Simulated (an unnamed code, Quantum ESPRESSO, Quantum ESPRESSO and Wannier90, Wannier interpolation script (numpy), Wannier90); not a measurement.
# Berry curvature and Hall response of 1T MoI2 monolayer

Aim: the intrinsic anomalous Hall and Nernst conductivities of 1T MoI2 monolayer, and how far they are converged.

Program: Quantum ESPRESSO and Wannier90. Level of theory: PBE, plane waves, spinors with spin–orbit coupling; Wannier interpolation. Results are calculated unless marked as measured.

## Step 1: Starting point

The cell holds 3 atoms: 1 Mo and 2 I. Its edges and angles: a = 4.020 Å, b = 4.020 Å, c = 16.380 Å, α = 90.0°, β = 90.0°, γ = 120.0°. own sheet built from covalent radii, 13 A of vacuum; start for a relaxation. Vacuum lies along c.

 

## Step 2: Coarse relaxation

The built sheet is only a guess, so atoms and in-plane cell are relaxed first, cheaply: no spin–orbit coupling and a coarse mesh. The height of the cell is held.

File input.yaml:

```yaml
crystal:
  lattice:
    - [4.01996, 0.0, 0.0]
    - [-2.00998, 3.481387, 0.0]
    - [0.0, 0.0, 16.38]
  atoms:
    - { symbol: Mo, position: [0.0, 0.0, 0.5], spin: 2.0 }
    - { symbol: I, position: [0.33333333, 0.66666667, 0.60321334] }
    - { symbol: I, position: [0.66666667, 0.33333333, 0.39678666] }
magnetization:
  spin_polarized: true
kpoints:
  mp_grid: { grid: [5, 5, 1] }
scf:
  occupations: { method: fermi_dirac, width: 0.05 }
  max_iter: 100
  lower_state_search: "off"
hamiltonian:
  xc: pbe
  pseudopotentials: { kind: paw, paw: { folder: soft_1 } }
relax:
  adjacent_minimum: "off"
  f_tol: 0.05
  max_steps: 40
  cell: { fix: [c, alpha, beta] }
```

The run is started by

```
dft run input.yaml --threads 4 --pin off --max-ram 10240MiB --backend cpu --events-out ev --progress --plain --runs-dir out
```

Numbers of over 12 decimals in the logs are rounded to 6 here.

Output:

```text
Engine: dft, aarch64-unknown-linux-gnu
Pseudopotentials: kind: paw
Pseudopotential: Mo, paw, valence charge 14, recommended cutoff 420 eV (normal), soft_1/Mo.paw
Pseudopotential: I, paw, valence charge 17, recommended cutoff 420 eV (normal), soft_1/I.paw
Functional definition: PBE
  parameter kappa = 0.804
  parameter beta = 0.066725
[...]
F+E_penalty+E_count = -19981.43986837 eV   max|allowed force component| = 7.835e-3 eV/Å   (the final SCF, on the basis selected at the relaxed cell)
  cell:  # Å, volume = 228.8481 Å³
    - [4.016534, 0.0, 0]
    - [-2.008267, 3.478420, 0]
    - [0, 0, 16.38]
  atoms:
    - { symbol: Mo, position: [0, 0, 0.500000] }
    - { symbol: I, position: [0.333333, 0.666667, 0.597565] }
    - { symbol: I, position: [0.666667, 0.333333, 0.402435] }
[key lines of the parts left out:]
SCF converged after 7 iterations
Magnetization: 2.0000 μB (25.0000 up, 23.0000 down)
Free energy (F): -19981.439868 eV
Fermi energy:    2.093065 eV
P = ⅓ Tr σ = 0.0105 GPa (0.105 kbar)
```

Wall time 6.2 s (4 threads of Arm Neoverse V2, shared host); peak memory 0.51 GiB; 21 s of CPU time.

Relaxation path:

```csv
step,energy less that of the first step (eV),largest force component (eV/Å),pressure (GPa),volume (Å³)
1,0.0000,0.5899,-1.07,229.24
2,0.0171,0.7785,1.27,230.08
3,-0.0560,0.0732,-0.14,229.11
4,-0.0568,0.0078,0.01,228.85
5*,-0.0568,0.0078,0.01,228.85
```

Relaxation steps marked * repeat the geometry before them on a plane-wave basis chosen anew for their cell, so energy and pressure can jump there. Relaxation step 2 was tried and not accepted.

Forces are held to the 12 operations that the run works with; a distortion that breaks them can't arise in this run.

```csv
cell as run,before,after,change
a (Å),4.020,4.017,-0.1 %
b (Å),4.020,4.017,-0.1 %
```

The atoms that moved most (Å, along periodic axes as changes of fractional coordinates times the final cell, across vacuum about the mean position):

```csv
atom,dx,dy,dz,length
I3,0.000,0.000,0.093,0.093
I2,0.000,0.000,-0.093,0.093
```

The relaxed structure:

```
Mo I
1.0
     4.01653    0.00000    0.00000
    -2.00827    3.47842    0.00000
     0.00000    0.00000   16.38000
Mo I
1 2
Direct
  0.00000 0.00000 0.50000
  0.33333 0.66667 0.59757
  0.66667 0.33333 0.40243
```

## Step 3: Relaxation

A finer mesh and a tighter force limit finish the relaxation; a new start also renews the basis for the changed cell.

input.yaml, the sections that differ from step 2:

```yaml
crystal:
  lattice:
    - [4.0165337712, 0.0, 0.0]
    - [-2.0082668856, 3.478420281, 0.0]
    - [0.0, 0.0, 16.38]
  atoms:
    - { symbol: Mo, position: [0.0, 0.0, 0.5], spin: 2.0 }
    - { symbol: I, position: [0.3333333333, 0.6666666667, 0.5975651006] }
    - { symbol: I, position: [0.6666666667, 0.3333333333, 0.4024348994] }
kpoints:
  mp_grid: { grid: [7, 7, 1] }
relax:
  adjacent_minimum: "off"
  f_tol: 0.01
  max_steps: 60
  cell: { fix: [c, alpha, beta] }
# magnetization, scf, hamiltonian: as in step 2
```

Output:

```text
[...]
Crystal: 3 atoms, lattice volume = 228.848 Å³
Basis set: ecut = 420 eV, 4483 PW (Γ), exchange–correlation on 54×54×240 points (8 copies of the dense FFT grid, shifted against one another)
Bands: 30, of which v1, the nominal top of the filled ones, is band 24 counted from 1 (23 counted from 0)
Symmetry: 12 space group operations
[...]
P = ⅓ Tr σ = -0.0147 GPa (-0.147 kbar)
--- Relaxed structure (3 steps of the walk, 2 accepted, 1 SCFs on fresh bases) ---
[...]
cell:  # Å, volume = 228.2262 Å³
    - [4.011073, 0.0, 0]
    - [-2.005536, 3.473691, 0]
    - [0, 0, 16.38]
  atoms:
    - { symbol: Mo, position: [0, 0, 0.5] }
    - { symbol: I, position: [0.333333, 0.666667, 0.598082] }
    - { symbol: I, position: [0.666667, 0.333333, 0.401918] }
[key lines of the parts left out:]
SCF converged after 6 iterations
Magnetization: 2.0000 μB (25.0000 up, 23.0000 down)
Free energy (F): -19981.449313 eV
Fermi energy:    2.108398 eV
```

It took 6.5 s on 4 threads; peak memory 0.53 GiB.

Relaxation path:

```csv
step,energy less that of the first step (eV),largest force component (eV/Å),pressure (GPa),volume (Å³)
1,0.0000,0.0378,0.03,228.85
2,0.0001,0.0562,-0.11,228.01
3,-0.0004,0.0011,-0.01,228.23
4*,-0.0004,0.0011,-0.01,228.23
```

Relaxation steps marked * repeat the geometry before them on a plane-wave basis chosen anew for their cell, so energy and pressure can jump there. Relaxation step 2 was tried and not accepted.

The run keeps the 12 symmetry operations that it works with, so distortions that break them were not tested.

```csv
cell as run,before,after,change
a (Å),4.017,4.011,-0.1 %
b (Å),4.017,4.011,-0.1 %
```

Final coordinates:

```cif
data_structure
_symmetry_space_group_name_H-M 'P 1'
_symmetry_Int_Tables_number 1
_cell_length_a 4.0111
_cell_length_b 4.0111
_cell_length_c 16.3800
_cell_angle_alpha 90.000
_cell_angle_beta 90.000
_cell_angle_gamma 120.000
_cell_volume 228.23
loop_
_atom_site_label
_atom_site_type_symbol
_atom_site_fract_x
_atom_site_fract_y
_atom_site_fract_z
_atom_site_occupancy
Mo1 Mo 0.00000 0.00000 0.50000 1
I2 I 0.33333 0.66667 0.59808 1
I3 I 0.66667 0.33333 0.40192 1
```

The relaxations use PAW potentials, the runs below norm-conserving ones.

## Step 4: Self-consistent run

Anomalous and spin Hall currents need spin–orbit coupling here, so the states are spinors from the start. The run fixes the density and the energy scale for the windows of the Wannier step. With the coupling on, the direction of the moments lowers the symmetry and decides which components may be finite.

Starting order: parallel moments, majority spin along (0.00, 0.00, 1.00).

File scf.in:

```
&control
  calculation = 'scf', prefix = 'w', outdir = './tmp', pseudo_dir = './pseudo'
/
&system
  ibrav = 0, nat = 3, ntyp = 2
  ecutwfc = 68
  occupations = 'smearing', smearing = 'fd', degauss = 0.003675
  nbnd = 39
  noncolin = .true., lspinorb = .true.
  starting_magnetization(1) = 0.214, angle1(1) = 0.0000, angle2(1) = 0.0000
/
&electrons
  conv_thr = 1e-09, mixing_beta = 0.4, mixing_mode = 'plain', electron_maxstep = 100
/
CELL_PARAMETERS angstrom
 4.01107264 0.00000000 -0.00000000
 -2.00553632 3.47369080 0.00000000
 -0.00000000 0.00000000 16.38000000
ATOMIC_SPECIES
 Mo 1.0 Mo.upf
 I 1.0 I.upf
ATOMIC_POSITIONS crystal
 Mo 0.00000000 -0.00000000 0.50000000
 I 0.33333333 0.66666667 0.59808180
 I 0.66666667 0.33333333 0.40191820
K_POINTS automatic
 6 6 1 0 0 0
```

The run is started by

```
OMP_NUM_THREADS=1 mpirun -n 4 pw.x -nk 4 -in scf.in > scf.out
```

Output:

```text
[excerpt: banner, timings and solver notes left out]
Program PWSCF v.7.5 starts
     bravais-lattice index     =            0
     lattice parameter (alat)  =       7.5798  a.u.
     unit-cell volume          =    1540.1470 (a.u.)^3
     number of atoms/cell      =            3
     number of atomic types    =            2
     number of electrons       =        28.00
     number of Kohn-Sham states=           39
     kinetic-energy cutoff     =      68.0000  Ry
     charge density cutoff     =     272.0000  Ry
     scf convergence threshold =      1.0E-09
     mixing beta               =       0.4000
     number of iterations used =            8  plain     mixing
     Exchange-correlation= PBE
                           (   1   4   3   4   0   0   0)
     Noncollinear calculation with spin-orbit
     celldm(1)=   7.579829  celldm(2)=   0.000000  celldm(3)=   0.000000
     celldm(4)=   0.000000  celldm(5)=   0.000000  celldm(6)=   0.000000
     crystal axes: (cart. coord. in units of alat)
               a(1) = (   1.000000   0.000000  -0.000000 )
               a(2) = (  -0.500000   0.866025   0.000000 )
               a(3) = (  -0.000000   0.000000   4.083696 )
     reciprocal axes: (cart. coord. in units 2 pi/alat)
               b(1) = (  1.000000  0.577350  0.000000 )
               b(2) = ( -0.000000  1.154701 -0.000000 )
               b(3) = (  0.000000  0.000000  0.244876 )
     PseudoPot. # 1 for Mo read from file:
     ./pseudo/Mo.upf
     Pseudo is Norm-conserving + core correction, Zval = 14.0
     Generated using ONCVPSP code by D. R. Hamann
     PseudoPot. # 2 for I  read from file:
     ./pseudo/I.upf
     Pseudo is Norm-conserving + core correction, Zval =  7.0
     Generated using ONCVPSP code by D. R. Hamann
     atomic species   valence    mass     pseudopotential
     Mo               14.00     1.00000     Mo( 1.00)
     I                 7.00     1.00000     I ( 1.00)
     12 Sym. Ops., with inversion, found
   Cartesian axes
     site n.     atom                  positions (alat units)
         1        Mo     tau(   1) = (   0.0000000   0.0000000   2.0418478  )
         2        I      tau(   2) = (  -0.0000000   0.5773503   2.4423841  )
         3        I      tau(   3) = (   0.5000000   0.2886751   1.6413116  )
     number of k points=     7  Fermi-Dirac smearing, width (Ry)=  0.0037
                       cart. coord. in units 2pi/alat
        k(    1) = (   0.0000000   0.0000000   0.0000000), wk =   0.0277778
[... cut ...]
    -0.4934   0.4954   0.5317   0.7629   2.1231   2.3449   2.7438   3.0574
     3.3116   3.6879   4.2681   4.6598   4.7263   4.8661   6.0556
          k = 0.1667 0.2887 0.0000 ( 14596 PWs)   bands (ev):
   -60.2452 -59.1133 -35.8843 -35.3994 -33.7108 -33.0323 -32.7839 -32.3870
   -13.0575 -13.0241 -12.6896 -12.6737  -4.3515  -4.2710  -4.0731  -4.0288
    -3.4283  -3.3177  -3.0253  -2.8637  -2.5534  -2.3947  -1.7832  -1.7482
    -0.0006   0.3991   0.8187   1.2972   1.5302   2.0579   2.2691   2.4409
     2.5744   2.9910   5.2076   5.2823   5.4645   5.6060   5.8870
          k = 0.1667 0.4811 0.0000 ( 14605 PWs)   bands (ev):
   -60.2446 -59.1127 -35.8892 -35.4006 -33.7195 -33.0356 -32.7827 -32.3962
   -12.7162 -12.6930 -12.6181 -12.5993  -4.8848  -4.7006  -4.2865  -4.1813
    -3.4487  -3.3576  -3.0546  -2.9609  -2.9265  -2.8669  -2.3727  -2.3021
     0.0056   0.5399   0.6906   1.1591   1.9836   2.2021   2.2438   2.7894
     2.9225   3.5141   4.9120   5.2333   5.7084   5.9401   6.2482
          k = 0.3333 0.5774 0.0000 ( 14598 PWs)   bands (ev):
   -60.2444 -59.1126 -35.8908 -35.4009 -33.7224 -33.0366 -32.7823 -32.3994
   -12.6000 -12.5892 -12.5804 -12.5696  -4.5426  -4.4586  -4.3893  -4.3353
    -3.9869  -3.8239  -3.1652  -3.1536  -2.9247  -2.7523  -2.7450  -2.6254
     0.1870   0.5853   0.7254   1.6400   1.9740   2.1164   2.4051   2.4466
     2.9740   3.0008   5.2779   5.6782   6.3528   6.4068   6.6292
     the Fermi energy is     1.4235 ev
!    total energy              =    -192.28135997 Ry
     estimated scf accuracy    <          5.1E-10 Ry
     smearing contrib. (-TS)   =      -0.00065761 Ry
     internal energy E=F+TS    =    -192.28070235 Ry
     The total energy is F=E-TS. E is the sum of the following terms:
     one-electron contribution =    -602.79799463 Ry
     hartree contribution      =     303.44371321 Ry
     xc contribution           =     -36.60078856 Ry
     ewald contribution        =     143.67436763 Ry
     total magnetization       =     0.00    -0.00     1.99 Bohr mag/cell
     absolute magnetization    =     2.07 Bohr mag/cell
     convergence has been achieved in  12 iterations
     XML data file, charge density, pseudopotentials, collected wavefunctions
     Called by init_run:
     Called by electrons:
     Called by c_bands:
     Called by *egterg:
     Called by h_psi:
     General routines
     Parallel routines
=------------------------------------------------------------------------------=
   JOB DONE.
=------------------------------------------------------------------------------=
=------------------------------------------------------------------------------=
   JOB DONE.
=------------------------------------------------------------------------------=
```

Hardware: 4 MPI ranks.

Numbers from this step:

| Property | Result |
| --- | --- |
| Fermi energy | 1.423 eV |
| magnetization | 0, 0, 1.99 μB |
| absolute magnetization | 2.07 μB |

Spin moment in the sphere by atom:

```csv
atom,x (μB),y (μB),z (μB),size
Mo1,0.00,0.00,1.60,1.60
I2,0.00,0.00,0.01,0.01
I3,0.00,0.00,0.01,0.01
```

The run ends ferromagnetic, in the typed pattern.

## Step 5: Reference path

A path that lies mostly off the mesh serves as the test of the interpolation.

File bands.in:

```
&control
  calculation = 'bands', prefix = 'w', outdir = './tmp', pseudo_dir = './pseudo', verbosity = 'low'
/
&system
  ibrav = 0, nat = 3, ntyp = 2
  ecutwfc = 68
  occupations = 'smearing', smearing = 'fd', degauss = 0.003675
  nbnd = 39
  noncolin = .true., lspinorb = .true.
  starting_magnetization(1) = 0.214, angle1(1) = 0.0000, angle2(1) = 0.0000
/
&electrons
  conv_thr = 1e-09, mixing_beta = 0.4, mixing_mode = 'plain', electron_maxstep = 100, diago_full_acc = .true.
/
CELL_PARAMETERS angstrom
 4.01107264 0.00000000 -0.00000000
 -2.00553632 3.47369080 0.00000000
 -0.00000000 0.00000000 16.38000000
ATOMIC_SPECIES
 Mo 1.0 Mo.upf
 I 1.0 I.upf
ATOMIC_POSITIONS crystal
 Mo 0.00000000 -0.00000000 0.50000000
 I 0.33333333 0.66666667 0.59808180
 I 0.66666667 0.33333333 0.40191820
K_POINTS crystal_b
4
 0.00000000 0.00000000 0.00000000 10
 0.50000000 0.00000000 -0.00000000 10
 0.33333333 0.33333333 0.00000000 10
 0.00000000 0.00000000 0.00000000 10
```

The run is started by

```
OMP_NUM_THREADS=1 mpirun -n 4 pw.x -nk 4 -in bands.in > bands.out
```

Output:

```text
[excerpt: banner, timings and solver notes left out]
[banner, memory and clock lines left out]
     bravais-lattice index     =            0
     lattice parameter (alat)  =       7.5798  a.u.
     unit-cell volume          =    1540.1470 (a.u.)^3
     number of atoms/cell      =            3
     number of atomic types    =            2
     number of electrons       =        28.00
     number of Kohn-Sham states=           39
     kinetic-energy cutoff     =      68.0000  Ry
     charge density cutoff     =     272.0000  Ry
     Exchange-correlation= PBE
[...]
3.0301   3.2996   3.8771   4.0071   4.6836   4.7605   4.8067
          k = 0.0000 0.0000 0.0000 ( 14553 PWs)   bands (ev):
   -60.2458 -59.1139 -35.8757 -35.3970 -33.6959 -33.0263 -32.7853 -32.3712
   -13.5386 -13.4910 -12.8088 -12.7994  -4.8017  -4.5512  -3.3769  -3.0942
    -3.0499  -2.6515  -2.3866  -2.3726  -1.2185  -1.2074  -0.7199  -0.6973
    -0.1923  -0.1865   0.2728   1.0346   1.0429   1.4458   2.4893   2.8433
     3.1202   3.4059   3.7753   3.9133   4.5279   4.6834   4.6897
     XML data file, pseudopotentials, collected wavefunctions
```

## Step 6: States on the Wannier mesh

This interface needs every point of a uniform mesh, without symmetry, and many empty states for the outer window.

File nscf.in:

```
&control
  calculation = 'nscf', prefix = 'w', outdir = './tmp', pseudo_dir = './pseudo', verbosity = 'low'
/
&system
  ibrav = 0, nat = 3, ntyp = 2
  ecutwfc = 68
  occupations = 'smearing', smearing = 'fd', degauss = 0.003675
  nbnd = 102
  noncolin = .true., lspinorb = .true.
  starting_magnetization(1) = 0.214, angle1(1) = 0.0000, angle2(1) = 0.0000
  nosym = .true., noinv = .true.
/
&electrons
  conv_thr = 1e-09, mixing_beta = 0.4, mixing_mode = 'plain', electron_maxstep = 100, diago_full_acc = .true.
/
CELL_PARAMETERS angstrom
 4.01107264 0.00000000 -0.00000000
 -2.00553632 3.47369080 0.00000000
 -0.00000000 0.00000000 16.38000000
ATOMIC_SPECIES
 Mo 1.0 Mo.upf
 I 1.0 I.upf
ATOMIC_POSITIONS crystal
 Mo 0.00000000 -0.00000000 0.50000000
 I 0.33333333 0.66666667 0.59808180
 I 0.66666667 0.33333333 0.40191820
K_POINTS crystal
16
 0.0000000000 0.0000000000 0.0000000000 0.06250000
 0.0000000000 0.2500000000 0.0000000000 0.06250000
 0.0000000000 0.5000000000 0.0000000000 0.06250000
 ... (the rest of the uniform mesh)
```

The run is started by

```
OMP_NUM_THREADS=1 mpirun -n 4 pw.x -nk 4 -in nscf.in > nscf.out
```

Output:

```text
[excerpt: banner, timings and solver notes left out]
[banner, memory and clock lines left out]
     bravais-lattice index     =            0
     lattice parameter (alat)  =       7.5798  a.u.
     unit-cell volume          =    1540.1470 (a.u.)^3
     number of atoms/cell      =            3
     number of atomic types    =            2
     number of electrons       =        28.00
     number of Kohn-Sham states=          102
     kinetic-energy cutoff     =      68.0000  Ry
     charge density cutoff     =     272.0000  Ry
[...]
11.1673  11.2418  11.2528  11.2953  11.6262  11.7085  12.0136  12.1486
    13.3681  13.4522  13.7469  13.8308  13.8738  13.9276  14.0975  14.2405
    14.4566  14.5914  14.7723  14.8963  15.0635  15.1756  15.2544  15.4115
    15.7868  15.8843  15.9322  15.9681  16.1862  16.3187  16.9806  17.0025
    17.1275  17.1394  17.3224  17.4207  18.5801  18.7010
     the Fermi energy is     1.5201 ev
     (compare with:     1.4235 eV, computed in scf)
     XML data file, pseudopotentials, collected wavefunctions
```

Hardware: 4 MPI ranks.

## Step 7: Overlaps, projections and spin matrices

Overlaps between neighbouring points give spreads and the position operator; the spin matrices serve the spin current.

File pw2wan.in:

```
&inputpp
  outdir = './tmp', prefix = 'w', seedname = 'w'
  write_mmn = .true., write_amn = .true., write_spn = .true., spn_formatted = .true.
/
```

The run is started by

```
OMP_NUM_THREADS=1 mpirun -n 4 pw2wannier90.x -in pw2wan.in > pw2wannier90.out
```

Output:

```text
[excerpt: banner, timings and solver notes left out]
[banner, memory and clock lines left out]
     Reading nscf_save data
     ./tmp/w.save/
     IMPORTANT: XC functional enforced from input :
     Exchange-correlation= PBE
                           (   1   4   3   4   0   0   0)
     Any further DFT definition will be discarded
     Please, verify this is what you really want
     Reading collected, re-writing distributed wavefunctions
      Spin CASE ( non-collinear )
  Wannier mode is: standalone
  -----------------
  *** Reading nnkp
  -----------------
[...]
0.000000    0.000000    2.041848  2  1  1    1.000000
[... cut ...]
  *** Compute  A projections
  Number of local k points =       16
  AMN calculated
  ---------------
  *** Compute  M
  ---------------
  Number of local k points =       16
  MMN calculated
  ------------------
  *** Compute  Spin
  ------------------
  Number of local k points =       16
  SPIN calculated
  *** Orbital terms are not computed
  *** SHC terms are not computed
  ----------------
  *** Write bands
  ----------------
  *** Plot info is not printed
  *** Parity info is not printed
  ------------
  *** Stop pp
  ------------
     Internal routines:
     Internal routines:
```

(Continued in part 2 of 3.)

[Logs and program files are shortened in this print: banners, set-up blocks, solver, clock and traceback lines can be left out without a mark of their own.]

[Logs are printed without paths, hosts, clocks, repeated set-up lines and the standing remarks that a program may print on its own settings, such as how far it seeks lower states.]

[Hosts, paths, dates, database ids (printed as entryN), source tags and the programs' standing remarks are cut or masked in the printed files.]

[Where a cell is said to come from a database of computed structures, the database is the Materials Project.]

[Lattice constants of own cells that a recipe calls measured were typed without a cited source.]
